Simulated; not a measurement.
## HfSi (model cell, started as rocksalt type): phonon inputs changed

Wanted: the effect of changed and faulty phonon settings on HfSi (model cell, started as rocksalt type).

Program: an electronic-structure code. Level of theory: DFT PBE, scalar-relativistic, plane waves, PAW. Results are calculated unless marked as measured.

The structure was built from a prototype and need not be the compound's stable phase.

### Step 1. Starting point

The structure is cubic, space group Fm-3m (No. 225). The conventional cell has a = 5.356 Å, b = 5.356 Å, c = 5.356 Å, α = 90.00°, β = 90.00°, γ = 90.00°. Hf has 6 Si at 2.68 Å nearest. Nearest to Si lie 6 Hf at 2.68 Å. Farther neighbours are not listed.

Coordinates:

```cif
data_structure
_symmetry_space_group_name_H-M 'Fm-3m'
_symmetry_Int_Tables_number 225
_cell_length_a 5.3556
_cell_length_b 5.3556
_cell_length_c 5.3556
_cell_angle_alpha 90.000
_cell_angle_beta 90.000
_cell_angle_gamma 90.000
_cell_volume 153.61
loop_
_atom_site_label
_atom_site_type_symbol
_atom_site_symmetry_multiplicity
_atom_site_Wyckoff_symbol
_atom_site_fract_x
_atom_site_fract_y
_atom_site_fract_z
_atom_site_occupancy
Hf1 Hf 4 a 0.00000 0.00000 0.00000 1
Si1 Si 4 b 0.50000 0.00000 0.00000 1
```

### Step 2. Response at finite wavevector

The cell comes from relaxations at this level that are not shown. Stability and thermal properties need the whole zone. Linear response on a 4×4×4 q mesh gives force constants as far as a supercell of that size would.

input.yaml reads:

```yaml
crystal:
  lattice:
    - [0.0, 2.677801135, 2.677801135]
    - [2.677801135, 0.0, 2.677801135]
    - [2.677801135, 2.677801135, 0.0]
  atoms:
    - { symbol: Hf, position: [0.0, 0.0, 0.0] }
    - { symbol: Si, position: [0.5, 0.5, 0.5] }
kpoints:
  mp_grid: { grid: [12, 12, 12] }
hamiltonian:
  xc: pbe
scf:
  occupations: { method: methfessel_paxton, width: 0.15 }
output:
  eigenvalues: true
phonons:
  method: dfpt
  qmesh: [4, 4, 4]
  temperatures: { t_max: 1000, t_step: 50 }
  qpath:
    path:
      - [[0.0, 0.0, 0.0], [0.5, 0.0, 0.5], [0.625, 0.25, 0.625]]
      - [[0.375, 0.375, 0.75], [0.0, 0.0, 0.0], [0.5, 0.5, 0.5], [0.5, 0.25, 0.75], [0.5, 0.0, 0.5]]
    npoints: 10
```

The run is started by

```bash
> dft run input.yaml --threads 4 --pin off --max-ram 7168MiB --backend cpu --events-out ev --progress --plain --runs-dir out
```

Numbers of over 12 decimals in the logs are rounded to 6 here.

Output:

```text
Engine: dft, aarch64-unknown-linux-gnu
Pseudopotentials: kind: paw
Pseudopotential: Hf, paw, valence charge 26, recommended cutoff 420 eV (normal), Hf.paw
Pseudopotential: Si, paw, valence charge 4, recommended cutoff 420 eV (normal), Si.paw
Functional definition: PBE
  parameter kappa = 0.804
  parameter beta = 0.066725
  exchange = pbe_x(kappa = kappa, mu = beta*pi^2/3)
  correlation = pbe_c(beta = beta)
Crystal: 2 atoms, lattice volume = 38.403 Å³
Basis set: ecut = 420 eV, 749 PW (Γ), exchange–correlation on 54×54×54 points (8 copies of the dense FFT grid, shifted against one another)
Bands: 19, of which v1, the nominal top of the filled ones, is band 15 counted from 1 (14 counted from 0)
Symmetry: 48 space group operations
k-points: 72 of 1728
Non-local potential: Hf, projectors of the file, l = 0: 3, l = 1: 2, l = 2: 2, l = 3: 3
Non-local potential: Si, projectors of the file, l = 0: 2, l = 1: 2, l = 2: 2
PAW form: soft (Blöchl's): semilocal exchange-correlation on the pseudo side does not see the compensation charge
PAW one-centre angular grid: Hf, 590 points (default); XC on 64 Gauss nodes
PAW one-centre angular grid: Si, 110 points (default); XC on 64 Gauss nodes
Initial density: superposition of atomic densities (neutral atoms: chi_scale 0, normalization atom), corrected by the library's trained network
Initial wavefunctions: pseudopotential atomic-orbital guess
Functional: x = pbe(κ = 0.804, μ = 0.219515), c = pbe(β = 0.066725)
SCF iter   1: F=—  HF=-16358.293931 eV  |F-HF|=—  |Δ(HF+E_count)|=         —  Δρ=3.42e-3  dr2=6.35e-3  ethr=1.77e-3  ⟨swp⟩=4.8  Hψ=5695  notcnv=0
preconditioner: auto → none  [insulator: Δε(μ)=0.110 eV  Ē_g=16.602 eV  σ=0.150 eV  W_gap=0.50  n_scr=14 (ndim 8)  ℏωp=31.7 eV  f_vac=0.000  D(μ)=0.64/eV (n_scr^D=0)  ε∞_Penn≈4.6]
SCF iter   2: F=—  HF=-16358.292974 eV  |F-HF|=—  |Δ(HF+E_count)|=   9.57e-4  S|Δr|=    0.00e0  Δρ=1.50e-3  dr2=7.36e-4  ethr=2.12e-5  ⟨swp⟩=2.3  Hψ=2475  notcnv=0
SCF iter   3: F=—  HF=-16358.292792 eV  |F-HF|=—  |Δ(HF+E_count)|=   1.83e-4  S|Δr|=    0.00e0  Δρ=7.84e-4  dr2=8.64e-5  ethr=2.45e-6  ⟨swp⟩=2.0  Hψ=2266  notcnv=0
SCF iter   4: F=—  HF=-16358.292817 eV  |F-HF|=—  |Δ(HF+E_count)|=   2.57e-5  S|Δr|=    0.00e0  Δρ=3.10e-4  dr2=1.29e-5  ethr=2.88e-7  ⟨swp⟩=2.7  Hψ=2704  notcnv=0
SCF iter   5: F=—  HF=-16358.292825 eV  |F-HF|=—  |Δ(HF+E_count)|=   8.21e-6  S|Δr|=    0.00e0  Δρ=3.42e-5  dr2=1.69e-7  ethr=4.30e-8  ⟨swp⟩=3.0  Hψ=2381  notcnv=0
SCF iter   6: F=—  HF=-16358.292825 eV  |F-HF|=—  |Δ(HF+E_count)|=   8.82e-8  S|Δr|=    0.00e0  Δρ=4.54e-6  dr2=4.01e-9  ethr=5.65e-10  ⟨swp⟩=2.1  Hψ=2467  notcnv=0
SCF iter   7: F=—  HF=-16358.292825 eV  |F-HF|=—  |Δ(HF+E_count)|=   1.18e-8  S|Δr|=    0.00e0  Δρ=4.88e-7  dr2=3.10e-11  ethr=1.34e-11  ⟨swp⟩=2.7  Hψ=2637  notcnv=0
SCF iter   8: F=—  HF=-16358.292825 eV  |F-HF|=—  |Δ(HF+E_count)|=  1.89e-10  S|Δr|=    0.00e0  Δρ=9.71e-8  dr2=2.23e-12  ethr=1.00e-12  ⟨swp⟩=6.2  Hψ=6689  notcnv=0
SCF iter   9: F=-16358.292825 eV  HF=-16358.292825 eV  |F-HF|=3.64e-12  |Δ(HF+E_count)|=  5.46e-12  S|Δr|=    0.00e0  Δρ=1.18e-8  dr2=2.57e-14  ethr=1.00e-12  ⟨swp⟩=5.4  Hψ=5713  notcnv=0
SCF 1 converged in 9 iterations: F = -16358.292825 eV  dr2 = 2.57e-14
  greatest PAW one-centre occupation: 0.998 electrons in one spin orbital (limit 2), on the Hf atom at site 0 (counted from 0), in its partial waves of l = 3
Initial density: read from a saved state, or passed on in memory by an earlier SCF of this step, an earlier step, the calling program or the single point that the run made first
iter 1 solved again at ethr=6.60e-9 eV; its pass at ethr=3.10e-3 eV (dr2=1.98e-6 eV) is discarded
SCF iter   1: F=—  HF=-16358.292825 eV  |F-HF|=—  |Δ(HF+E_count)|=         —  Δρ=1.37e-7  dr2=8.49e-12  ethr=6.60e-9  ⟨swp⟩=3.4  Hψ=10086  notcnv=0
eigensolver tolerance schedule: the retry pair's looser diagonalisation over-reported the residual by 233323.88 of it (diagonalisation noise at 0.99 of the residual, at the tolerance the schedule requests for it); recorded, not acted on — ethr = c·dr2/N_el stays at c = 1.0e-1
preconditioner: auto → Kerker (q_TF=auto, 2.618 Å⁻¹)  [metal: Δε(μ)=0.069 eV  Ē_g=16.637 eV  σ=0.150 eV  W_gap=0.37  n_scr=14 (ndim 8)  ℏωp=31.7 eV  f_vac=0.000  D(μ)=0.65/eV (n_scr^D=0)]
SCF iter   2: F=-16358.292825 eV  HF=-16358.292825 eV  |F-HF|=3.64e-12  |Δ(HF+E_count)|=   1.68e-9  S|Δr|=    0.00e0  Δρ=6.33e-8  dr2=1.73e-12  ethr=1.00e-12  ⟨swp⟩=6.3  Hψ=6103  notcnv=0
SCF 2 converged in 2 iterations: F = -16358.292825 eV  dr2 = 1.73e-12
phonons: the bands overlap, so this run is a metal and interpolates without the dipole-dipole term. If the crystal is really an insulator or semiconductor, its LO-TO splitting is missing
NSCF: frozen V_eff on 72 k-points
NSCF: frozen V_eff on 163 k-points
DFPT response loops at q = (0, 0, 0) (fractional): preconditioner auto → Kerker (q_TF=auto, 2.618 Å⁻¹) (partly filled bands, converged f_vac=0.000); β = 1.00, the filter's whole step (`scf.mixing.beta` (0.50) is not read by the response loops under this deck's `scf.mixing.preconditioner`; to damp them name `kerker` or `kerker_dos`, under which they read `scf.mixing.beta`, and type it under 1.00, their step now; both keys bind the ground state too); Broyden in place of MSR1
NSCF: frozen V_eff on 1872 k-points
DFPT response loops at q = (0, 0, 0.25) (fractional): mixed as the last ones told, above
NSCF: frozen V_eff on 952 k-points
DFPT response loops at q = (0, 0, -0.5) (fractional): mixed as the last ones told, above
NSCF: frozen V_eff on 1020 k-points
DFPT response loops at q = (0, 0.25, 0.25) (fractional): mixed as the last ones told, above
NSCF: frozen V_eff on 3456 k-points
DFPT response loops at q = (0, 0.25, -0.5) (fractional): mixed as the last ones told, above
NSCF: frozen V_eff on 1872 k-points
DFPT response loops at q = (0, 0.25, -0.25) (fractional): mixed as the last ones told, above
NSCF: frozen V_eff on 560 k-points
DFPT response loops at q = (0, -0.5, -0.5) (fractional): mixed as the last ones told, above
NSCF: frozen V_eff on 1020 k-points
DFPT response loops at q = (0.25, -0.5, -0.25) (fractional): mixed as the last ones told, above
SCF converged after 9 iterations
Stability not checked: this state was not tested for a lower state beside it, because cold or Methfessel-Paxton smearing, or corrected tetrahedra, fill the levels in a way that the test cannot read (fill_not_monotonic; see scf.lower_state_search)
Free energy (F): -16358.292825 eV
Harris-Foulkes:  -16358.292825 eV  (|F-HF|=3.64e-12)
Internal energy: -16358.292690 eV  (E = F + TS)
E sigma→0 (E₀):  -16358.292792 eV
Entropy (-TS):   -0.000136 eV (-0.068 meV/atom)
Fermi energy:    15.020493 eV
--- Per-component energies (eV) ---
  E_band       = -55.817851
  E_kinetic    = 463.049266
  E_local      = -6066.810301  (includes V_loc(G=0)·N_el)
  E_nonlocal   = -1217.899312
  E_hartree    = 2828.016947
  E_xc         = -355.313295
  E_vxc        = -313.157512  (∫ρ·V_xc dr)
  E_paw        = -7439.355453  (= ΣΔE_a)
  E_vpaw       = 1422.966121  (= ΣTr[D̂ρ^β])
  E_aug_tail   = 0.000005  (compensation charges beyond the density's cutoff)
  E_ewald      = -4569.980546
  E_smearing   = -0.000136  (= −TS)
  E_closure    = 0.000000  (closes the sum)
  Σ components = -16358.292825   (vs F -16358.292825, Δ=0.00e0)
--- Band table (eV; the first three rows and the last of 72) ---
  k-point 0: bands = [... 11 lower, 4.7322, 15.2093, 15.2093, 15.2093, 15.9357, 15.9357, 17.4301, 17.4301]
  k-point 1: bands = [... 11 lower, 4.8611, 14.8064, 15.1159, 15.1159, 15.6193, 15.6193, 17.3841, 18.1141]
  k-point 2: bands = [... 11 lower, 5.2396, 13.8311, 14.4656, 14.4656, 15.8351, 15.8351, 17.3160, 19.3516]
  k-point 71: bands = [... 11 lower, 7.8240, 12.1817, 12.1817, 12.3867, 17.3898, 17.6988, 17.6988, 19.0323]
--- Phonons (Γ-DFPT): 2 representative perturbations + reference (Σ response iterations 6) ---
  ASR residual: 3.069e-6 → 0.000e0 eV/Å²; symmetrization residual: 2.186e-6 eV/Å²
  ASR residual per site (eV/Å²): 1.90e-6 3.07e-6
  Γ frequencies (cm⁻¹): 0.00 0.00 0.00 334.89 334.89 334.89
--- Phonons (arbitrary-q DFPT): 8 irreducible q on the 4×4×4 mesh ---
  q = [0.0000, 0.0000, 0.0000] (star 1, of the zone-centre solve; hermiticity 4.37e-7, symmetrization 1.93e-12): -0.00 -0.00 0.00 334.89 334.89 334.89
  q = [0.0000, 0.0000, 0.2500] (star 8, 2 solved perturbations on 936 of 1728 k-point pairs; hermiticity 1.11e-7, symmetrization 8.35e-13): 79.74 79.74 102.79 324.35 324.35 343.30
  q = [0.0000, 0.0000, -0.5000] (star 4, 2 solved perturbations on 476 of 1728 k-point pairs; hermiticity 2.08e-13, symmetrization 5.27e-12): 119.00 119.00 155.56 319.38 319.38 353.46
  q = [0.0000, 0.2500, 0.2500] (star 6, 4 solved perturbations in 1608 linear systems a pass and spin channel, the states on 510 of 1728 k-point pairs; hermiticity 3.22e-7, symmetrization 3.74e-13): 51.41 51.41 126.30 321.25 333.43 333.43
  q = [0.0000, 0.2500, -0.5000] (star 24, 4 solved perturbations in 5328 linear systems a pass and spin channel, the states on 1728 of 1728 k-point pairs; hermiticity 3.25e-7, symmetrization 7.89e-13): 103.02 106.73 120.30 324.67 330.99 345.43
  q = [0.0000, 0.2500, -0.2500] (star 12, 4 solved perturbations in 2892 linear systems a pass and spin channel, the states on 936 of 1728 k-point pairs; hermiticity 3.72e-7, symmetrization 3.65e-13): 67.23 119.47 141.21 321.80 340.35 345.43
  q = [0.0000, -0.5000, -0.5000] (star 3, 4 solved perturbations in 886 linear systems a pass and spin channel, the states on 280 of 1728 k-point pairs; hermiticity 6.63e-7, symmetrization 9.99e-13): 70.90 70.90 76.71 316.49 329.83 329.83
  q = [0.2500, -0.5000, -0.2500] (star 6, 4 solved perturbations in 1544 linear systems a pass and spin channel, the states on 510 of 1728 k-point pairs; hermiticity 5.45e-7, symmetrization 2.27e-12): 80.14 80.14 131.99 336.79 336.79 338.24
  sum rule: each row above includes the acoustic sum rule's correction from the zone centre's row sums; it moved no ω² by more than (0.17 cm⁻¹)²
  mesh force constants: q→R imaginary residual 5.34e-18; ASR residual 3.069e-6 → 0.000e0 eV/Å²; symmetrization residual 7.105e-15 eV/Å²
  interpolated dispersion: 62 rows × 6 modes
  density of states and harmonic sums: on the 20×20×20 q-mesh, interpolated from the force constants of a 4×4×4 supercell (no non-analytic term)
  largest difference from the sums on the solved wave vectors: F 1.26e-2 eV, S 1.66e-5 and C_V 4.01e-6 eV/K
  zero-point energy: 0.080735 eV/cell   skipped modes (ω ≤ 0): 3   left out of the sums: 6.25e-5 of the cell's modes: C_V's classical limit lies that fraction below 3 k_B per atom; for a crystal, a wire or a layer, F and S can be off by more, and a phonons.interpolated_qmesh denser along its periods is the remedy for the sampling
```

Run time: 6.1 min. Hardware: 4 threads of Arm Neoverse V1, shared host; peak memory 3.1 GiB.

The column dr2 measures how far the density is from self-consistency, as an energy; F and HF (Harris–Foulkes) agree once it is small.

Numbers from this step:

* volume per atom: 19.20 Å³
* gap on the k-mesh: 0 eV
* sum-rule residual before enforcement: 3.07e-6 eV/Å²
* lowest frequency on the path: 0 cm⁻¹
* point group: m-3m
* highest frequency on the path or at a solved wavevector: 353.5 cm⁻¹
* mean frequency: 217.1 cm⁻¹
* Debye temperature (second moment): 459 K
* logarithmic mean frequency: 179.6 cm⁻¹
* highest optical mode at the zone centre (no LO-TO term): 334.9 cm⁻¹
* lowest optical zone-centre mode: 334.9 cm⁻¹
* lowest mode on the q mesh (acoustic modes at Γ apart): 51.41 cm⁻¹
* zero-point energy per atom: 40.37 meV
* heat capacity at 300 K: 22.34 J/(mol atoms K)
* vibrational entropy at 300 K: 30.04 J/(mol atoms K)
* edges of the widest gap between branches, on path and mesh: 155.6, 316.5 cm⁻¹

Frequencies (cm⁻¹) solved at each irreducible wavevector; negative means imaginary. Frequencies by wavevector, by row:

| q in reciprocal lattice units | star | mode 1 | mode 2 | mode 3 | mode 4 | mode 5 | mode 6 |
| --- | --- | --- | --- | --- | --- | --- | --- |
| 0 0 0 | 1 | 0 | 0 | 0 | 334.9 | 334.9 | 334.9 |
| 0 0 0.25 | 8 | 79.7 | 79.7 | 102.8 | 324.4 | 324.4 | 343.3 |
| 0 0 -0.5 | 4 | 119 | 119 | 155.6 | 319.4 | 319.4 | 353.5 |
| 0 0.25 0.25 | 6 | 51.4 | 51.4 | 126.3 | 321.2 | 333.4 | 333.4 |
| 0 0.25 -0.5 | 24 | 103 | 106.7 | 120.3 | 324.7 | 331 | 345.4 |
| 0 0.25 -0.25 | 12 | 67.2 | 119.5 | 141.2 | 321.8 | 340.4 | 345.4 |
| 0 -0.5 -0.5 | 3 | 70.9 | 70.9 | 76.7 | 316.5 | 329.8 | 329.8 |
| 0.25 -0.5 -0.25 | 6 | 80.1 | 80.1 | 132 | 336.8 | 336.8 | 338.2 |

Symmetry leaves 8 wavevectors to solve. The lowest mode among them, the acoustic zeros apart, lies at q = (0, 0.25, 0.25) and is real, 51.4 cm⁻¹.

### Step 3. Test: a typed displacement of 0.01 Å

The change under test: a typed displacement of 0.01 Å. A short step drowns in force noise and a long one picks up anharmonic terms. Against the base run the input also has finite displacements, to which this key belongs, in place of linear response, in a 2×2×2 supercell.

Edit input.yaml of step 2 so:

```diff
@@ -17,4 +17,4 @@
 phonons:
-  method: dfpt
-  qmesh: [4, 4, 4]
+  method: fd
+  supercell: [2, 2, 2]
   temperatures: { t_max: 1000, t_step: 50 }
@@ -25 +25,2 @@
     npoints: 10
+  amplitude: 0.01
```

Output:

```text
[...]
Crystal: 16 atoms, lattice volume = 307.224 Å³
Basis set: ecut = 420 eV, 5985 PW (Γ), exchange–correlation on 108×108×108 points (8 copies of the dense FFT grid, shifted against one another)
Bands: 143, of which v1, the nominal top of the filled ones, is band 120 counted from 1 (119 counted from 0)
Symmetry: 384 space group operations
k-points: 16 of 216
[...]
SCF iter   1: F=—  HF=-130866.342604 eV  |F-HF|=—  |Δ(HF+E_count)|=         —  Δρ=1.66e-7  dr2=2.82e-11  ethr=4.17e-12  ⟨swp⟩=3.0  Hψ=5796  notcnv=0
[...]
SCF iter   2: F=-130866.342604 eV  HF=-130866.342604 eV  |F-HF|=7.28e-11  |Δ(HF+E_count)|=  7.28e-11  S|Δr|=    0.00e0  Δρ=1.05e-7  dr2=1.16e-11  ethr=1.00e-12  ⟨swp⟩=3.9  Hψ=6602  notcnv=0
SCF 1 converged in 2 iterations: F = -130866.342604 eV  dr2 = 1.16e-11
[...]
Crystal: 2 atoms, lattice volume = 38.403 Å³
Basis set: ecut = 420 eV, 749 PW (Γ), exchange–correlation on 54×54×54 points (8 copies of the dense FFT grid, shifted against one another)
Bands: 19, of which v1, the nominal top of the filled ones, is band 15 counted from 1 (14 counted from 0)
Symmetry: 48 space group operations
k-points: 72 of 1728
[...]
SCF iter   2: F=-16358.292825 eV  HF=-16358.292825 eV  |F-HF|=7.28e-12  |Δ(HF+E_count)|=   3.13e-6  S|Δr|=    0.00e0  Δρ=1.09e-7  dr2=3.11e-12  ethr=1.00e-12  ⟨swp⟩=5.9  Hψ=5438  notcnv=0
SCF 2 converged in 2 iterations: F = -16358.292825 eV  dr2 = 3.11e-12
[...]
Symmetry: 8 space group operations
k-points: 30 of 216 (time reversal used)
[...]
SCF iter  10: F=-130866.342074 eV  HF=-130866.342074 eV  |F-HF|=8.73e-11  |Δ(HF+E_count)|=    0.00e0  S|Δr|=    0.00e0  Δρ=7.51e-8  dr2=2.54e-11  ethr=1.00e-12  ⟨swp⟩=4.8  Hψ=16587  notcnv=0
SCF 3 converged in 10 iterations: F = -130866.342074 eV  dr2 = 2.54e-11
[...]
SCF iter  10: F=-130866.342071 eV  HF=-130866.342071 eV  |F-HF|=5.82e-11  |Δ(HF+E_count)|=    0.00e0  S|Δr|=    0.00e0  Δρ=3.96e-8  dr2=7.09e-12  ethr=1.00e-12  ⟨swp⟩=4.6  Hψ=14333  notcnv=0
SCF 4 converged in 10 iterations: F = -130866.342071 eV  dr2 = 7.09e-12
[...]
SCF converged after 2 iterations
[...]
Free energy (F): -130866.342604 eV
[...]
Internal energy: -130866.341517 eV  (E = F + TS)
E sigma→0 (E₀):  -130866.342332 eV
Entropy (-TS):   -0.001087 eV (-0.068 meV/atom)
Fermi energy:    15.020493 eV
Step filling:    the computed levels leave a gap of 0.0000 eV = 0.0 smearing widths at the electron count; against every level under it full and every level over it empty, smearing changes F+E_penalty+E_count by -4.326 meV and its σ→0 estimate by -4.054 meV
[...]
--- Band table (eV; the first three rows and the last of 16) ---
  k-point 0: bands = [... 116 lower, 15.2025, 15.2025, 15.2025, 15.2025, 15.2093, 15.2093, 15.2093, 15.9357, ... 19 higher]
  k-point 1: bands = [... 116 lower, 14.8702, 14.8702, 15.0765, 15.0765, 15.0765, 15.1159, 15.1159, 15.6193, ... 19 higher]
  k-point 2: bands = [... 116 lower, 14.2695, 14.2695, 14.4656, 14.4656, 15.2801, 15.2801, 15.2801, 15.8351, ... 19 higher]
  k-point 15: bands = [... 116 lower, 13.5291, 13.5291, 14.2320, 14.2320, 15.4130, 15.4130, 16.2788, 16.2788, ... 19 higher]
--- Phonons: 2 displaced members + reference (amplitude 0.01 Å, Σ member SCF iterations 20) ---
  symmetry images taken by strict's conditions (phonons.symmetry_images: auto; settled by no image being taken that strict refuses)
  ASR residual: 1.511e-4 → 0.000e0 eV/Å²; symmetrization residual: 1.399e-4 eV/Å²
  largest component of a force at the reference: 2.5e-28 eV/Å
  ASR residual per site (eV/Å²): 7.81e-5 1.51e-4
  Γ frequencies (cm⁻¹): 0.00 0.00 0.00 334.92 334.92 334.92
[...]
```

Wall time 1.9 min (4 threads); peak memory 1.9 GiB.

Numbers from this step:

```
atoms in the supercell               : 16
sum-rule residual before enforcement : 1.51e-4 eV/Å²
mean frequency                       : 215.3 cm⁻¹
Debye temperature (second moment)    : 454 K
logarithmic mean frequency           : 180 cm⁻¹
zero-point energy per atom           : 40.05 meV
heat capacity at 300 K               : 22.39 J/(mol atoms K)
vibrational entropy at 300 K         : 29.96 J/(mol atoms K)
```

Patterns of degenerate modes are one choice out of their space. The modes at Γ (shares of kinetic energy by element, %):

| mode | frequency (cm⁻¹) | symmetry | Hf % | Si % |
| --- | --- | --- | --- | --- |
| 1 | 0.0 | acoustic | 86 | 14 |
| 2 | 0.0 | acoustic | 86 | 14 |
| 3 | 0.0 | acoustic | 86 | 14 |
| 4 | 334.9 | T1u | 14 | 86 |
| 5 | 334.9 | T1u | 14 | 86 |
| 6 | 334.9 | T1u | 14 | 86 |

Displacements in mode 6 (334.9 cm⁻¹), the largest set to 1:
```
Hf1  0.00  0.00 -0.16
Si2  0.00  0.00  1.00
```

With finite displacements and a typed displacement of 0.01 Å in place of linear response, the modes at Γ move by less than 0.1 cm⁻¹.

[end of part 1 of 2]

[Logs are printed without paths, hosts, clocks, repeated set-up lines and the standing remarks that a program may print on its own settings, such as how far it seeks lower states.]

[Hosts, paths, dates, database ids (printed as entryN), source tags and the programs' standing remarks are cut or masked in the printed files.]
